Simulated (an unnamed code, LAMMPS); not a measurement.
# Site preference of S in place of O in amorphous 65GeO2-35La2O3 (mol %) (96 atoms), part 2 of 4

Aim: make S in place of O at several sites of amorphous 65GeO2-35La2O3 (mol %) (96 atoms), relax each, and compare their energies.

unnamed code; Kohn-Sham DFT, PBE, PAW (set soft_2), plane waves.

The cell: 17 Ge, 18 La and 61 O. The quench rate of 20 K/ps is orders of magnitude faster than experiment. The network of bonds at the start is that of the classical potential that made the cell. Only the Γ point is sampled, in a cell whose shortest periodic width is 12 Å. No spin–orbit coupling is included.

So far. Step 2 (Single point at the start): The r.m.s. force at the start is 0.66 eV/Å.

**3. Relaxation**

With the cell held, the atoms are moved downhill towards a nearby minimum.

input.yaml reads:

```yaml
crystal:
  lattice:
    - [11.59409, 0.0, 0.0]
    - [0.0, 11.59409, 0.0]
    - [0.0, 0.0, 11.59409]
  atoms:
    [... the 96 atom lines of step 2 ...]
kpoints:
  mp_grid: { grid: [1, 1, 1] }
hamiltonian:
  xc: pbe
scf:
  occupations: { method: fixed }
output:
  forces: true
relax:
  f_tol: 0.05
  max_steps: 120
```

Launch:

```console
$ dft run input.yaml --threads 8 --pin off --max-ram 15872MiB --backend cpu --events-out ev --progress --plain --runs-dir out
```

Numbers of over 12 decimals in the logs are rounded to 6 here.

What it wrote:

```text
[...]
Crystal: 96 atoms, lattice volume = 1558.511 Å³
Basis set: ecut = 420 eV, 30551 PW (Γ), exchange–correlation on 160×160×160 points (8 copies of the dense FFT grid, shifted against one another)
Bands: 497, of which v1, the nominal top of the filled ones, is band 401 counted from 1 (400 counted from 0)
Symmetry: 1 space group operations
[...]
k-points: 1
[...]
SCF iter   1: F=—  HF=-220210.984595 eV  |F-HF|=—  |Δ(HF+E_count)|=         —  Δρ=3.00e-3  dr2=1.47e-1  ethr=1.77e-3  ⟨swp⟩=4.0  Hψ=1631  notcnv=0  defer=92
[...]
SCF iter   5: F=—  HF=-220210.989560 eV  |F-HF|=—  |Δ(HF+E_count)|=   1.58e-4  Δρ=1.37e-4  dr2=2.78e-4  ethr=1.02e-7  ⟨swp⟩=2.0  Hψ=809  notcnv=0  defer=94
SCF iter   6: F=-220210.989616 eV  HF=-220210.989603 eV  |F-HF|=1.29e-5  |Δ(HF+E_count)|=   4.33e-5  Δρ=3.96e-5  dr2=2.80e-5  ethr=7.79e-9  ⟨swp⟩=3.0  Hψ=1907  notcnv=0
SCF 1 converged in 6 iterations: F = -220210.989616 eV  dr2 = 2.80e-5
[...]
relax step   1: F+E_penalty+E_count = -220210.98961581 eV  Δ(F+E_penalty+E_count) = +0.000e0 eV  max|allowed force component| = 1.813e0 eV/Å  Δτ_max = 0.0000 Å  (6 SCF iters, dr2 threshold 6.25e-5 eV, accepted)
[...]
relax step   2: F+E_penalty+E_count = -220213.36774352 eV  Δ(F+E_penalty+E_count) = -2.378e0 eV  max|allowed force component| = 1.598e0 eV/Å  Δτ_max = 0.1949 Å  (8 SCF iters, dr2 threshold 1.00e-4 eV, accepted)
[...]
relax step   3: F+E_penalty+E_count = -220214.49460120 eV  Δ(F+E_penalty+E_count) = -1.127e0 eV  max|allowed force component| = 6.734e-1 eV/Å  Δτ_max = 0.1289 Å  (7 SCF iters, dr2 threshold 1.00e-4 eV, accepted)
relax step   4: F+E_penalty+E_count = -220215.27218331 eV  Δ(F+E_penalty+E_count) = -7.776e-1 eV  max|allowed force component| = 4.929e-1 eV/Å  Δτ_max = 0.2000 Å  (8 SCF iters, dr2 threshold 8.06e-5 eV, accepted)
relax step   5: F+E_penalty+E_count = -220215.53643305 eV  Δ(F+E_penalty+E_count) = -2.642e-1 eV  max|allowed force component| = 3.226e-1 eV/Å  Δτ_max = 0.1837 Å  (7 SCF iters, dr2 threshold 4.31e-5 eV, accepted)
relax step   6: F+E_penalty+E_count = -220215.72479484 eV  Δ(F+E_penalty+E_count) = -1.884e-1 eV  max|allowed force component| = 3.770e-1 eV/Å  Δτ_max = 0.2000 Å  (7 SCF iters, dr2 threshold 4.46e-5 eV, accepted)
relax step   7: F+E_penalty+E_count = -220215.79950347 eV  Δ(F+E_penalty+E_count) = -7.471e-2 eV  max|allowed force component| = 1.901e-1 eV/Å  Δτ_max = 0.0604 Å  (6 SCF iters, dr2 threshold 6.09e-5 eV, accepted)
relax step   8: F+E_penalty+E_count = -220215.88158061 eV  Δ(F+E_penalty+E_count) = -8.208e-2 eV  max|allowed force component| = 1.729e-1 eV/Å  Δτ_max = 0.2000 Å  (7 SCF iters, dr2 threshold 9.18e-6 eV, accepted)
relax step   9: F+E_penalty+E_count = -220215.89056991 eV  Δ(F+E_penalty+E_count) = -8.989e-3 eV  max|allowed force component| = 2.708e-1 eV/Å  Δτ_max = 0.1942 Å  (8 SCF iters, dr2 threshold 7.60e-6 eV, accepted)
relax step  10: F+E_penalty+E_count = -220215.79402765 eV  Δ(F+E_penalty+E_count) = +9.654e-2 eV  max|allowed force component| = 4.053e-1 eV/Å  Δτ_max = 0.2000 Å  (7 SCF iters, dr2 threshold 6.07e-5 eV, rejected (line search))
relax step  11: F+E_penalty+E_count = -220215.93635814 eV  Δ(F+E_penalty+E_count) = -4.579e-2 eV  max|allowed force component| = 8.791e-2 eV/Å  Δτ_max = 0.1000 Å  (10 SCF iters, accepted)
relax step  12: F+E_penalty+E_count = -220215.93539546 eV  Δ(F+E_penalty+E_count) = +9.627e-4 eV  max|allowed force component| = 1.244e-1 eV/Å  Δτ_max = 0.1000 Å  (10 SCF iters, rejected (line search))
relax step  13: F+E_penalty+E_count = -220215.94356836 eV  Δ(F+E_penalty+E_count) = -7.210e-3 eV  max|allowed force component| = 9.874e-2 eV/Å  Δτ_max = 0.0496 Å  (9 SCF iters, accepted)
relax step  14: F+E_penalty+E_count = -220215.94502449 eV  Δ(F+E_penalty+E_count) = -1.456e-3 eV  max|allowed force component| = 8.761e-2 eV/Å  Δτ_max = 0.0286 Å  (9 SCF iters, accepted)
relax step  15: F+E_penalty+E_count = -220215.94943807 eV  Δ(F+E_penalty+E_count) = -4.414e-3 eV  max|allowed force component| = 7.577e-2 eV/Å  Δτ_max = 0.0750 Å  (7 SCF iters, dr2 threshold 6.04e-6 eV, accepted)
relax step  16: F+E_penalty+E_count = -220215.95276901 eV  Δ(F+E_penalty+E_count) = -3.331e-3 eV  max|allowed force component| = 4.020e-2 eV/Å  Δτ_max = 0.0225 Å  (6 SCF iters, dr2 threshold 4.29e-6 eV, accepted)
relax step  17: F+E_penalty+E_count = -220215.95276932 eV  Δ(F+E_penalty+E_count) = -3.074e-7 eV  max|allowed force component| = 4.021e-2 eV/Å  Δτ_max = 0.0000 Å  (4 SCF iters, accepted)
relax step  18: F+E_penalty+E_count = -220215.95762194 eV  Δ(F+E_penalty+E_count) = -4.853e-3 eV  max|allowed force component| = 6.228e-2 eV/Å  Δτ_max = 0.0856 Å  (9 SCF iters, accepted)
relax step  19: F+E_penalty+E_count = -220215.96189736 eV  Δ(F+E_penalty+E_count) = -4.275e-3 eV  max|allowed force component| = 2.249e-1 eV/Å  Δτ_max = 0.1927 Å  (8 SCF iters, dr2 threshold 3.88e-6 eV, accepted)
relax step  20: F+E_penalty+E_count = -220215.40168257 eV  Δ(F+E_penalty+E_count) = +5.602e-1 eV  max|allowed force component| = 2.759e0 eV/Å  Δτ_max = 0.2000 Å  (8 SCF iters, dr2 threshold 5.06e-5 eV, rejected (line search))
relax step  21: F+E_penalty+E_count = -220215.99236342 eV  Δ(F+E_penalty+E_count) = -3.047e-2 eV  max|allowed force component| = 1.066e-1 eV/Å  Δτ_max = 0.1000 Å  (12 SCF iters, accepted)
relax step  22: F+E_penalty+E_count = -220216.01205705 eV  Δ(F+E_penalty+E_count) = -1.969e-2 eV  max|allowed force component| = 9.783e-2 eV/Å  Δτ_max = 0.0993 Å  (8 SCF iters, dr2 threshold 2.56e-6 eV, accepted)
relax step  23: F+E_penalty+E_count = -220216.02698046 eV  Δ(F+E_penalty+E_count) = -1.492e-2 eV  max|allowed force component| = 1.666e-1 eV/Å  Δτ_max = 0.1478 Å  (10 SCF iters, accepted)
relax step  24: F+E_penalty+E_count = -220216.03068574 eV  Δ(F+E_penalty+E_count) = -3.705e-3 eV  max|allowed force component| = 2.742e-1 eV/Å  Δτ_max = 0.1482 Å  (7 SCF iters, dr2 threshold 2.33e-5 eV, accepted)
relax step  25: F+E_penalty+E_count = -220216.07256210 eV  Δ(F+E_penalty+E_count) = -4.188e-2 eV  max|allowed force component| = 2.717e-1 eV/Å  Δτ_max = 0.2000 Å  (7 SCF iters, dr2 threshold 7.52e-5 eV, accepted)
relax step  26: F+E_penalty+E_count = -220216.12004800 eV  Δ(F+E_penalty+E_count) = -4.749e-2 eV  max|allowed force component| = 1.394e-1 eV/Å  Δτ_max = 0.0925 Å  (6 SCF iters, dr2 threshold 7.24e-5 eV, accepted)
relax step  27: F+E_penalty+E_count = -220216.20430337 eV  Δ(F+E_penalty+E_count) = -8.426e-2 eV  max|allowed force component| = 1.780e-1 eV/Å  Δτ_max = 0.2000 Å  (9 SCF iters, dr2 threshold 5.12e-6 eV, accepted)
relax step  28: F+E_penalty+E_count = -220216.25970801 eV  Δ(F+E_penalty+E_count) = -5.540e-2 eV  max|allowed force component| = 2.575e-1 eV/Å  Δτ_max = 0.1952 Å  (8 SCF iters, dr2 threshold 8.35e-6 eV, accepted)
relax step  29: F+E_penalty+E_count = -220216.31501011 eV  Δ(F+E_penalty+E_count) = -5.530e-2 eV  max|allowed force component| = 5.519e-1 eV/Å  Δτ_max = 0.1918 Å  (7 SCF iters, dr2 threshold 6.63e-5 eV, accepted)
relax step  30: F+E_penalty+E_count = -220216.38199498 eV  Δ(F+E_penalty+E_count) = -6.698e-2 eV  max|allowed force component| = 6.094e-1 eV/Å  Δτ_max = 0.1191 Å  (6 SCF iters, dr2 threshold 1.00e-4 eV, accepted)
relax step  31: F+E_penalty+E_count = -220216.51459285 eV  Δ(F+E_penalty+E_count) = -1.326e-1 eV  max|allowed force component| = 2.443e-1 eV/Å  Δτ_max = 0.2000 Å  (6 SCF iters, dr2 threshold 1.00e-4 eV, accepted)
relax step  32: F+E_penalty+E_count = -220216.58516567 eV  Δ(F+E_penalty+E_count) = -7.057e-2 eV  max|allowed force component| = 2.117e-1 eV/Å  Δτ_max = 0.1931 Å  (7 SCF iters, dr2 threshold 9.59e-6 eV, accepted)
relax step  33: F+E_penalty+E_count = -220216.62661623 eV  Δ(F+E_penalty+E_count) = -4.145e-2 eV  max|allowed force component| = 3.418e-1 eV/Å  Δτ_max = 0.1949 Å  (7 SCF iters, dr2 threshold 7.20e-6 eV, accepted)
relax step  34: F+E_penalty+E_count = -220216.71992268 eV  Δ(F+E_penalty+E_count) = -9.331e-2 eV  max|allowed force component| = 3.019e-1 eV/Å  Δτ_max = 0.2000 Å  (6 SCF iters, dr2 threshold 8.78e-5 eV, accepted)
relax step  35: F+E_penalty+E_count = -220216.81296376 eV  Δ(F+E_penalty+E_count) = -9.304e-2 eV  max|allowed force component| = 2.141e-1 eV/Å  Δτ_max = 0.1937 Å  (6 SCF iters, dr2 threshold 7.11e-5 eV, accepted)
relax step  36: F+E_penalty+E_count = -220216.85038075 eV  Δ(F+E_penalty+E_count) = -3.742e-2 eV  max|allowed force component| = 2.082e-1 eV/Å  Δτ_max = 0.1944 Å  (7 SCF iters, dr2 threshold 2.31e-5 eV, accepted)
relax step  37: F+E_penalty+E_count = -220216.75276078 eV  Δ(F+E_penalty+E_count) = +9.762e-2 eV  max|allowed force component| = 2.920e-1 eV/Å  Δτ_max = 0.2000 Å  (8 SCF iters, dr2 threshold 2.18e-5 eV, rejected (line search))
relax step  38: F+E_penalty+E_count = -220216.86820802 eV  Δ(F+E_penalty+E_count) = -1.783e-2 eV  max|allowed force component| = 1.759e-1 eV/Å  Δτ_max = 0.0771 Å  (11 SCF iters, accepted)
relax step  39: F+E_penalty+E_count = -220216.87518913 eV  Δ(F+E_penalty+E_count) = -6.981e-3 eV  max|allowed force component| = 9.982e-2 eV/Å  Δτ_max = 0.0846 Å  (6 SCF iters, dr2 threshold 2.21e-5 eV, accepted)
relax step  40: F+E_penalty+E_count = -220216.88401325 eV  Δ(F+E_penalty+E_count) = -8.824e-3 eV  max|allowed force component| = 5.234e-2 eV/Å  Δτ_max = 0.0311 Å  (7 SCF iters, dr2 threshold 3.21e-6 eV, accepted)
[...]
relax step  41: F+E_penalty+E_count = -220216.88519535 eV  Δ(F+E_penalty+E_count) = -1.182e-3 eV  max|allowed force component| = 4.225e-2 eV/Å  Δτ_max = 0.0099 Å  (7 SCF iters, accepted)
SCF converged after 7 iterations
Free energy (F): -220216.885195 eV
[...]
Internal energy: -220216.885195 eV  (E = F + TS)
E sigma→0 (E₀):  -220216.885195 eV
Fermi energy:    6.250384 eV
[...]
Σ components = -220216.885195   (vs F -220216.885195, Δ=0.00e0)
--- Forces (eV/Å), atoms counted from 1 ---
  atom   1  Ge     0.00453872     0.00298752    -0.00979128
  atom   2  Ge    -0.00833284     0.00984201    -0.00272589
  atom   3  Ge     0.00690653    -0.01716394    -0.00905659
  atom   4  Ge     0.00632201     0.00796554     0.02692609
[...]
atom  96  O      0.00039903    -0.00280265    -0.00077751
  max |Σ_I F_I| component: 1.00e-4 eV/Å
--- Relaxed structure (41 steps of the walk, 37 accepted, 0 SCFs on fresh bases) ---
  F+E_penalty+E_count = -220216.88519535 eV   max|allowed force component| = 4.225e-2 eV/Å
  atoms:
    - { symbol: Ge, position: [0.538711, 0.938070, 0.672604] }
    - { symbol: Ge, position: [0.563946, 0.849621, 0.123528] }
    - { symbol: Ge, position: [0.862809, 0.469157, 0.729833] }
    - { symbol: Ge, position: [-0.00141703, 0.565434, 0.314370] }
[...]
- { symbol: O, position: [0.180538, 0.754563, 0.681261] }
```

Wall time 6.5 min (8 threads of Arm Neoverse V2, shared host); peak memory 2.4 GiB.

The relaxation converged after 41 steps, 5.90 eV below its start, with a largest force component of 0.042 eV/Å.

[end of part 2 of 4]

[Logs are printed without paths, hosts, clocks, repeated set-up lines and the standing remarks that a program may print on its own settings, such as how far it seeks lower states.]

[Hosts, paths, dates, database ids (printed as entryN), source tags and the programs' standing remarks are cut or masked in the printed files.]
